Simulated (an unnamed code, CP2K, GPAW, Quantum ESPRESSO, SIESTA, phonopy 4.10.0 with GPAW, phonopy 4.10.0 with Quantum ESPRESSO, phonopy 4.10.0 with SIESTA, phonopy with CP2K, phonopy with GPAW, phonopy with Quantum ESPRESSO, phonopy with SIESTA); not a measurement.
# AlBiS3 (Pm-3m): frozen phonons in the unit cell

Aim: the zone-centre modes of AlBiS3 (Pm-3m) from the forces on displaced atoms, in more than one program.

Method: DFT LDA, scalar-relativistic, plane waves, JTH PAW pseudopotentials (first level), in Quantum ESPRESSO 7.5.

This is a report of a sequence of runs, with most program output left out.

The structure was built from a prototype and need not be the compound's stable phase.

**1. The starting structure**

Symmetry: Pm-3m, No. 221, cubic system. Conventional cell: a = 4.655 Å, b = 4.655 Å, c = 4.655 Å, α = 90.00°, β = 90.00°, γ = 90.00°. Bi has 12 S at 3.29 Å nearest. Al has 6 S at 2.33 Å nearest. S has 2 Al at 2.33 Å and 4 Bi at 3.29 Å nearest. Farther neighbours and most contacts between anions are not listed.

**2. A probe with smearing**

A cheap run with smearing and empty bands tells whether the crystal has a gap, which sets the smearing width and the k meshes later on.

This step: DFT LDA, scalar-relativistic, plane waves, PAW; PAW set soft_1 (unnamed code).

File input.yaml:

```yaml
crystal:
  lattice:
    - [4.655, 0.0, 0.0]
    - [0.0, 4.655, 0.0]
    - [0.0, 0.0, 4.655]
  atoms:
    - { symbol: Bi, position: [0.0, 0.0, 0.0] }
    - { symbol: Al, position: [0.5, 0.5, 0.5] }
    - { symbol: S, position: [0.5, 0.5, 0.0] }
    - { symbol: S, position: [0.5, 0.0, 0.5] }
    - { symbol: S, position: [0.0, 0.5, 0.5] }
kpoints:
  mp_grid: { grid: [4, 4, 4] }
hamiltonian:
  xc: lda
  pseudopotentials: { kind: paw, paw: { folder: soft_1 }, xc_functional: pbe }
scf:
  occupations: { method: gaussian, width: 0.1 }
output:
  forces: true
  stress: true
  eigenvalues: true
```

The run is started by

```
dft run input.yaml --threads 4 --pin off --max-ram 9216MiB --backend cpu --events-out ev --progress --plain --runs-dir out
```

Elapsed: 1 s, on 4 threads of Arm Neoverse V2, shared host; peak memory 0.33 GiB.

Worked out from the results:

| Quantity | Value |
| --- | --- |
| pressure | -4.881 GPa |
| volume per atom | 20.17 Å³ |
| gap on the k-mesh | 0 eV |

No gap opens on this mesh, so smearing is kept; the start stands at -4.9 GPa.

**3. Relaxing the cell, Quantum ESPRESSO LDA**

A level has its own equilibrium cell, which is sought here; levels that aren't relaxed below take the first one's cell. Plane waves with JTH PAW potentials: the basis doesn't move with the atoms and converges with the cutoff.

This step: DFT LDA, scalar-relativistic, plane waves, JTH PAW pseudopotentials (Quantum ESPRESSO 7.5).

File relax.py:

```python
import os
import numpy as np
from ase.io import read, write
from ase.calculators.espresso import Espresso, EspressoProfile
from ase.constraints import FixSymmetry
from ase.optimize import BFGS
from ase.filters import FrechetCellFilter

def calculator(label):
    return Espresso(profile=EspressoProfile(command='mpirun -n 4 pw.x -nk 4', pseudo_dir=os.path.abspath('pseudo')), directory=label,
                    pseudopotentials={'Bi': 'Bi.upf', 'Al': 'Al.upf', 'S': 'S.upf'}, kpts=(8, 8, 8),
                    input_data=dict(ecutwfc=54.0, ecutrho=270.0, occupations='smearing', smearing='fd', degauss=0.00735, conv_thr=1e-10,
                                    mixing_beta=0.7, electron_maxstep=200, tprnfor=True, tstress=True))

atoms = read('POSCAR')
atoms.set_constraint(FixSymmetry(atoms, symprec=1e-3))
atoms.calc = calculator('relax')
opt = BFGS(FrechetCellFilter(atoms), trajectory='relax.traj')
if not opt.run(fmax=0.002, steps=80):
    raise RuntimeError('relaxation not converged')
print('cell', atoms.cell.cellpar().round(4), 'volume per atom', round(atoms.get_volume() / len(atoms), 4))
```

File POSCAR:

```
Bi Al S 
 1.0000000000000000
     4.6550000000000002    0.0000000000000000    0.0000000000000000
     0.0000000000000000    4.6550000000000002    0.0000000000000000
     0.0000000000000000    0.0000000000000000    4.6550000000000002
 Bi  Al  S  
   1   1   3
Direct
  0.0000000000000000  0.0000000000000000  0.0000000000000000
  0.5000000000000000  0.5000000000000000  0.5000000000000000
  0.5000000000000000  0.5000000000000000  0.0000000000000000
  0.5000000000000000  0.0000000000000000  0.5000000000000000
  0.0000000000000000  0.5000000000000000  0.5000000000000000
```

The run is started by

```
python relax.py
```

Relaxation path:

```
step  energy less that of the first step (eV)  volume (Å³)
   1                                   0.0000       100.87
   2                                  -0.0137       100.36
   3                                  -0.0794        94.89
   4                                  -0.0802        95.27
   5                                  -0.0802        95.25
```

```
conventional cell, symmetrised  before  after  change
                         a (Å)   4.655  4.567  -1.9 %
                         b (Å)   4.655  4.567  -1.9 %
                         c (Å)   4.655  4.567  -1.9 %
              volume (Å³/atom)   20.17  19.05  -5.6 %
```

The relaxed structure:

```cif
data_structure
_symmetry_space_group_name_H-M 'P 1'
_symmetry_Int_Tables_number 1
_cell_length_a 4.5670
_cell_length_b 4.5670
_cell_length_c 4.5670
_cell_angle_alpha 90.000
_cell_angle_beta 90.000
_cell_angle_gamma 90.000
_cell_volume 95.25
loop_
_atom_site_label
_atom_site_type_symbol
_atom_site_fract_x
_atom_site_fract_y
_atom_site_fract_z
_atom_site_occupancy
Bi1 Bi 0.00000 0.00000 0.00000 1
Al2 Al 0.50000 0.50000 0.50000 1
S3 S 0.50000 0.50000 0.00000 1
S4 S 0.50000 0.00000 0.50000 1
S5 S 0.00000 0.50000 0.50000 1
```

Numbers from this step:

```
volume per atom : 19.05 Å³
```

The cutoff is raised for this step, since the stress converges more slowly than the forces and a low one would shrink the cell.

**4. Forces on displaced atoms, Quantum ESPRESSO LDA (own cell)**

At the zone centre all cells move alike, so single atoms of the unit cell are moved, by 0.03 Å along the few directions that symmetry leaves unlike.

File forces.py:

```python
import os
import numpy as np
from ase.io import read, write
from ase.calculators.espresso import Espresso, EspressoProfile
from glob import glob

def calculator(label):
    return Espresso(profile=EspressoProfile(command='mpirun -n 4 pw.x -nk 4', pseudo_dir=os.path.abspath('pseudo')), directory=label,
                    pseudopotentials={'Bi': 'Bi.upf', 'Al': 'Al.upf', 'S': 'S.upf'}, kpts=(8, 8, 8),
                    input_data=dict(ecutwfc=40.0, ecutrho=200.0, occupations='smearing', smearing='fd', degauss=0.00735, conv_thr=1e-10,
                                    mixing_beta=0.7, electron_maxstep=200, tprnfor=True, tstress=False))

forces = []
for name in sorted(glob('POSCAR-*')):
    atoms = read(name, format='vasp')
    atoms.calc = calculator(name.replace('POSCAR', 'disp'))
    forces.append(atoms.get_forces())
    print(name, 'energy', round(atoms.get_potential_energy(), 6), 'eV  largest force', round(float(abs(forces[-1]).max()), 5), 'eV/A', flush=True)
np.save('forces.npy', np.array(forces))
```

File POSCAR:

```
Bi Al S 
 1.0000000000000000
     4.5669796000000007    0.0000000000000000    0.0000000000000000
     0.0000000000000000    4.5669796000000007    0.0000000000000000
     0.0000000000000000    0.0000000000000000    4.5669796000000007
 Bi  Al  S  
   1   1   3
Direct
  0.0000000000000000  0.0000000000000000  0.0000000000000000
  0.5000000000000000  0.5000000000000000  0.5000000000000000
  0.5000000000000000  0.5000000000000000  0.0000000000000000
  0.5000000000000000  0.0000000000000000  0.5000000000000000
  0.0000000000000000  0.5000000000000000  0.5000000000000000
```

File displace.py:

```python
import phonopy
from phonopy.interface.calculator import read_crystal_structure, write_supercells_with_displacements

cell, info = read_crystal_structure('POSCAR', interface_mode='vasp')
ph = phonopy.Phonopy(cell, supercell_matrix=[1, 1, 1], primitive_matrix='P')
ph.generate_displacements(distance=0.03)
write_supercells_with_displacements('vasp', ph.supercell, ph.supercells_with_displacements)
ph.save('phonopy_disp.yaml')
print(len(ph.supercells_with_displacements), 'displaced supercells of', len(ph.supercell), 'atoms')
```

The run is started by

```
python displace.py
python forces.py
```

The largest force components lie between 0.12 and 0.34 eV/Å. The forces are taken at 40 Ry, well under the cutoff of the relaxation, so they carry a larger basis error.

**5. Force constants by phonopy, Quantum ESPRESSO LDA (own cell)**

Forces over shifts give the constants, symmetry fills in the rest, and the drift of the forces is removed so that the acoustic modes vanish at Γ.

File phonons.py:

```python
import numpy as np
import phonopy

ph = phonopy.load('phonopy_disp.yaml', produce_fc=False, is_nac=False)
f = np.load('forces.npy')
ph.forces = f - f.mean(axis=1, keepdims=True)
ph.produce_force_constants()
ph.symmetrize_force_constants()
ph.run_qpoints([[0, 0, 0]])
print('THz', np.round(ph.qpoints.frequencies[0], 3))
ph.set_irreps([0, 0, 0], degeneracy_tolerance=0.05)
ph.show_irreps()
```

The run is started by

```
python phonons.py
```

Worked out from the results:

- highest optical zone-centre mode (no LO-TO term): 469.2 cm⁻¹
- lowest optical zone-centre mode: -159.4 cm⁻¹

No LO-TO term; unit eigenvectors of the mass-weighted matrix. Modes at Γ, with each element's share of the kinetic energy (negative means imaginary):

```
mode  frequency (cm⁻¹)  symmetry  Bi %  Al %  S %
   1            -159.4       T2u     0     0  100
   2            -159.4       T2u     0     0  100
   3            -159.4       T2u     0     0  100
   4            -150.8       T1u    27     0   73
   5            -150.8       T1u    27     0   73
   6            -150.8       T1u    27     0   73
   7               0.0       T1u    63     8   29
   8               0.0       T1u    63     8   29
   9               0.0       T1u    63     8   29
  10             104.5       T1u    10    54   36
  11             104.5       T1u    10    54   36
  12             104.5       T1u    10    54   36
  13             469.2       T1u     0    37   63
  14             469.2       T1u     0    37   63
  15             469.2       T1u     0    37   63
```

Displacements in mode 2 (-159.4 cm⁻¹), the largest set to 1:
```
Bi1  0.00  0.00  0.00
Al2  0.00  0.00  0.00
S3   0.08 -0.38  0.00
S4  -0.08  0.00  1.00
S5   0.00  0.38 -1.00
```

Displacements in mode 11 (104.5 cm⁻¹), the largest set to 1:
```
Bi1  0.03 -0.02 -0.15
Al2 -0.16  0.12  1.00
S3   0.04 -0.03  0.65
S4   0.04  0.08 -0.25
S5  -0.11 -0.03 -0.25
```

The lowest optical mode at Γ is imaginary, 159i cm⁻¹.

**6. Relaxing the cell, GPAW LDA**

A level has its own equilibrium cell, which is sought here; levels that aren't relaxed below take the first one's cell. Plane waves don't move with the atoms and converge with the cutoff; the PAW setups add fixed atomic parts.

This step: DFT LDA, scalar-relativistic, plane waves, GPAW PAW setups (GPAW 26.7.0).

File relax.py:

```python
import os
import numpy as np
from ase.io import read, write
from gpaw import GPAW, PW, FermiDirac
from ase.constraints import FixSymmetry
from ase.optimize import BFGS
from ase.filters import FrechetCellFilter

def calculator(label):
    return GPAW(mode=PW(650), xc='LDA', kpts={'size': (8, 8, 8), 'gamma': True}, occupations=FermiDirac(0.1),
                convergence={'forces': 1e-4, 'density': 1e-7}, maxiter=200, txt=label + '.txt')

atoms = read('POSCAR')
atoms.set_constraint(FixSymmetry(atoms, symprec=1e-3))
atoms.calc = calculator('relax')
opt = BFGS(FrechetCellFilter(atoms), trajectory='relax.traj')
if not opt.run(fmax=0.002, steps=80):
    raise RuntimeError('relaxation not converged')
print('cell', atoms.cell.cellpar().round(4), 'volume per atom', round(atoms.get_volume() / len(atoms), 4))
```

POSCAR is that of step 4.

The run is started by

```
mpirun -n 4 gpaw python relax.py
```

The steps of the relaxation:

```
step  energy less that of the first step (eV)  volume (Å³)
   1                                   0.0000        95.25
   2                                  -0.0001        95.29
   3                                  -0.0006        95.64
```

```
conventional cell, symmetrised  before  after  change
                         a (Å)   4.567  4.573  +0.1 %
                         b (Å)   4.567  4.573  +0.1 %
                         c (Å)   4.567  4.573  +0.1 %
              volume (Å³/atom)   19.05  19.13  +0.4 %
```

Final coordinates:

```xyz
5
Lattice="4.5731 0.0000 0.0000 0.0000 4.5731 0.0000 0.0000 0.0000 4.5731" Properties=species:S:1:pos:R:3 pbc="T T T"
Bi    0.0000    0.0000    0.0000
Al    2.2865    2.2865    2.2865
S     2.2865    2.2865    0.0000
S     2.2865    0.0000    2.2865
S     0.0000    2.2865    2.2865
```

Numbers from this step:

| Item | Value |
| --- | --- |
| volume per atom | 19.13 Å³ |

Its volume is 0.4 % above that of the first level. The cutoff is raised for this step, since the stress converges more slowly than the forces and a low one would shrink the cell.

**7. Forces on displaced atoms, GPAW LDA (own cell)**

File forces.py:

```python
import os
import numpy as np
from ase.io import read, write
from gpaw import GPAW, PW, FermiDirac
from glob import glob
from ase.parallel import parprint, world

def calculator(label):
    return GPAW(mode=PW(500), xc='LDA', kpts={'size': (8, 8, 8), 'gamma': True}, occupations=FermiDirac(0.1),
                convergence={'forces': 1e-4, 'density': 1e-7}, maxiter=200, txt=label + '.txt')

forces = []
for name in sorted(glob('POSCAR-*')):
    atoms = read(name, format='vasp')
    atoms.calc = calculator(name.replace('POSCAR', 'disp'))
    forces.append(atoms.get_forces())
    parprint(name, 'energy', round(atoms.get_potential_energy(), 6), 'eV  largest force', round(float(abs(forces[-1]).max()), 5), 'eV/A', flush=True)
if world.rank == 0:
    np.save('forces.npy', np.array(forces))
```

File POSCAR:

```
Bi Al S 
 1.0000000000000000
     4.5730679999999975    0.0000000000000000    0.0000000000000000
     0.0000000000000000    4.5730679999999975    0.0000000000000000
     0.0000000000000000    0.0000000000000000    4.5730679999999975
 Bi  Al  S  
   1   1   3
Direct
  0.0000000000000000  0.0000000000000000  0.0000000000000000
  0.5000000000000000  0.5000000000000000  0.5000000000000000
  0.5000000000000000  0.5000000000000000  0.0000000000000000
  0.5000000000000000  0.0000000000000000  0.5000000000000000
  0.0000000000000000  0.5000000000000000  0.5000000000000000
```

displace.py is that of step 4.

The run is started by

```
python displace.py
mpirun -n 4 gpaw python forces.py
```

Numbers from this step:

```
net force left over, by displaced cell : 1.00e-5, 0, 1.00e-5 eV/Å
```

The largest force components lie between 0.12 and 0.34 eV/Å.

**8. From forces to phonons, GPAW LDA (own cell)**

phonons.py is that of step 5.

The run is started by

```
python phonons.py
```

Worked out from the results:

| Item | Value |
| --- | --- |
| highest optical zone-centre mode (no LO-TO term) | 470.6 cm⁻¹ |
| lowest optical zone-centre mode | -159.2 cm⁻¹ |

No LO-TO term; unit eigenvectors of the mass-weighted matrix. The modes at Γ (shares of kinetic energy by element, %) (negative means imaginary):

```
mode  frequency (cm⁻¹)  symmetry  Bi %  Al %  S %
   1            -159.2       T2u     0     0  100
   2            -159.2       T2u     0     0  100
   3            -159.2       T2u     0     0  100
   4            -152.3       T1u    27     0   73
   5            -152.3       T1u    27     0   73
   6            -152.3       T1u    27     0   73
   7               0.0       T1u    63     8   29
   8               0.0       T1u    63     8   29
   9               0.0       T1u    63     8   29
  10             104.1       T1u    10    54   36
  11             104.1       T1u    10    54   36
  12             104.1       T1u    10    54   36
  13             470.6       T1u     0    38   62
  14             470.6       T1u     0    38   62
  15             470.6       T1u     0    38   62
```

The highest optical mode goes from 469.2 cm⁻¹ in the first level to 470.6 cm⁻¹, in a cell 0.4 % larger.

**9. Side by side: Quantum ESPRESSO LDA JTH PAW 40 (own cell) and GPAW LDA 500 (own cell)**

Modes are matched by rank at each shared wavevector, so modes of unlike symmetry can be paired where their order differs.

Worked out from the results:

```yaml
root_mean_square_difference: 1.03 cm⁻¹
largest_difference: 1.45 cm⁻¹
```

Mode numbers are those of the first run; the acoustic modes at Γ are left out. Frequencies side by side, by row:

```
q (reciprocal lattice)  mode  Quantum ESPRESSO LDA JTH PAW 40 (own cell) (cm⁻¹)  GPAW LDA 500 (own cell) (cm⁻¹)
                 0 0 0     1                                             -159.4                          -159.2
                 0 0 0     2                                             -159.4                          -159.2
                 0 0 0     3                                             -159.4                          -159.2
                 0 0 0     4                                             -150.8                          -152.3
                 0 0 0     5                                             -150.8                          -152.3
                 0 0 0     6                                             -150.8                          -152.3
                 0 0 0    10                                              104.5                           104.1
                 0 0 0    11                                              104.5                           104.1
                 0 0 0    12                                              104.5                           104.1
                 0 0 0    13                                              469.2                           470.6
                 0 0 0    14                                              469.2                           470.6
                 0 0 0    15                                              469.2                           470.6
```

The largest difference on the solved modes is 1.45 cm⁻¹, 0.31 % of the first level's highest frequency.

**10. Forces on displaced atoms, SIESTA LDA TZP**

Strictly confined atomic orbitals (TZP) keep the basis small; forces then carry an error of the basis and a ripple from the real-space grid.

This step: DFT LDA, numerical atomic orbitals (TZP), PseudoDojo norm-conserving pseudopotentials converted to PSML (SIESTA 5.4.2).

File forces.py:

```python
import os
import numpy as np
from ase.io import read, write
from ase.units import Rydberg
from ase.calculators.siesta import Siesta
from ase.calculators.siesta.parameters import Species
from glob import glob

def calculator(label):
    return Siesta(label='siesta', directory=label, command='mpirun -n 4 siesta < PREFIX.fdf > PREFIX.out', xc='PW92', basis_set='TZP',
                  energy_shift=0.01 * Rydberg, mesh_cutoff=800 * Rydberg, spin='non-polarized', pseudo_path=os.path.abspath('pseudo'), symlink_pseudos=True,
                  species=[Species(symbol=e, basis_set='TZP', pseudopotential=e + '.psml') for e in ['Bi', 'Al', 'S']],
                  fdf_arguments={'kgrid.MonkhorstPack': ['8 0 0 0.0', '0 8 0 0.0', '0 0 8 0.0'], 'SCF.DM.Tolerance': 1e-6, 'MaxSCFIterations': 200, 'SCF.MustConverge': True,
                                 'ElectronicTemperature': '0.1 eV', 'SCF.Mixer.Weight': 0.2, 'SCF.Mixer.History': 8, 'Diag.ParallelOverK': True,
                                 'Grid.CellSampling': ['0.5 0.5 0.0', '0.5 0.0 0.5', '0.0 0.5 0.5']})

forces = []
for name in sorted(glob('POSCAR-*')):
    atoms = read(name, format='vasp')
    atoms.calc = calculator(name.replace('POSCAR', 'disp'))
    forces.append(atoms.get_forces())
    print(name, 'energy', round(atoms.get_potential_energy(), 6), 'eV  largest force', round(float(abs(forces[-1]).max()), 5), 'eV/A', flush=True)
np.save('forces.npy', np.array(forces))
```

File POSCAR:

```
Bi Al S 
 1.0000000000000000
     4.5669796000000007    0.0000000000000000    0.0000000000000000
     0.0000000000000000    4.5669796000000007    0.0000000000000000
     0.0000000000000000    0.0000000000000000    4.5669796000000007
 Bi  Al  S  
   1   1   3
Direct
  0.0000000000000000  0.0000000000000000  0.0000000000000000
  0.5000000000000000  0.5000000000000000  0.5000000000000000
  0.5000000000000000  0.5000000000000000  0.0000000000000000
  0.5000000000000000  0.0000000000000000  0.5000000000000000
  0.0000000000000000  0.5000000000000000  0.5000000000000000
```

displace.py is that of step 7.

The run is started by

```
python displace.py
python forces.py
```

Numbers from this step:

| Item | Value |
| --- | --- |
| net force left over, by displaced cell | 3.20e-4, 5.00e-5, 7.00e-5 eV/Å |

The largest force components lie between 0.095 and 0.37 eV/Å.

**11. Force constants by phonopy, SIESTA LDA TZP**

phonons.py is that of step 8.

The run is started by

```
python phonons.py
```

Worked out from the results:

```
highest optical zone-centre mode (no LO-TO term) : 491.8 cm⁻¹
lowest optical zone-centre mode                  : -156.8 cm⁻¹
```

No LO-TO term; unit eigenvectors of the mass-weighted matrix. The modes at Γ (shares of kinetic energy by element, %) (negative means imaginary):

```
mode  frequency (cm⁻¹)  symmetry  Bi %  Al %  S %
   1            -156.8       T2u     0     0  100
   2            -156.8       T2u     0     0  100
   3            -156.8       T2u     0     0  100
   4            -140.0       T1u    27     0   73
   5            -140.0       T1u    27     0   73
   6            -140.0       T1u    27     0   73
   7               0.0       T1u    63     8   29
   8               0.0       T1u    63     8   29
   9               0.0       T1u    63     8   29
  10             103.2       T1u    10    53   36
  11             103.2       T1u    10    53   36
  12             103.2       T1u    10    53   36
  13             491.8       T1u     0    39   61
  14             491.8       T1u     0    39   61
  15             491.8       T1u     0    39   61
```

The highest optical mode goes from 469 cm⁻¹ in the first level to 492 cm⁻¹ in the same cell.

(Part 1 of 2 ends here.)

[Host names and launcher messages were left out of these logs when they were recorded.]

[Logs are printed without paths, hosts, clocks, repeated set-up lines and the standing remarks that a program may print on its own settings, such as how far it seeks lower states.]

[Hosts, paths, dates, database ids (printed as entryN), source tags and the programs' standing remarks are cut or masked in the printed files.]
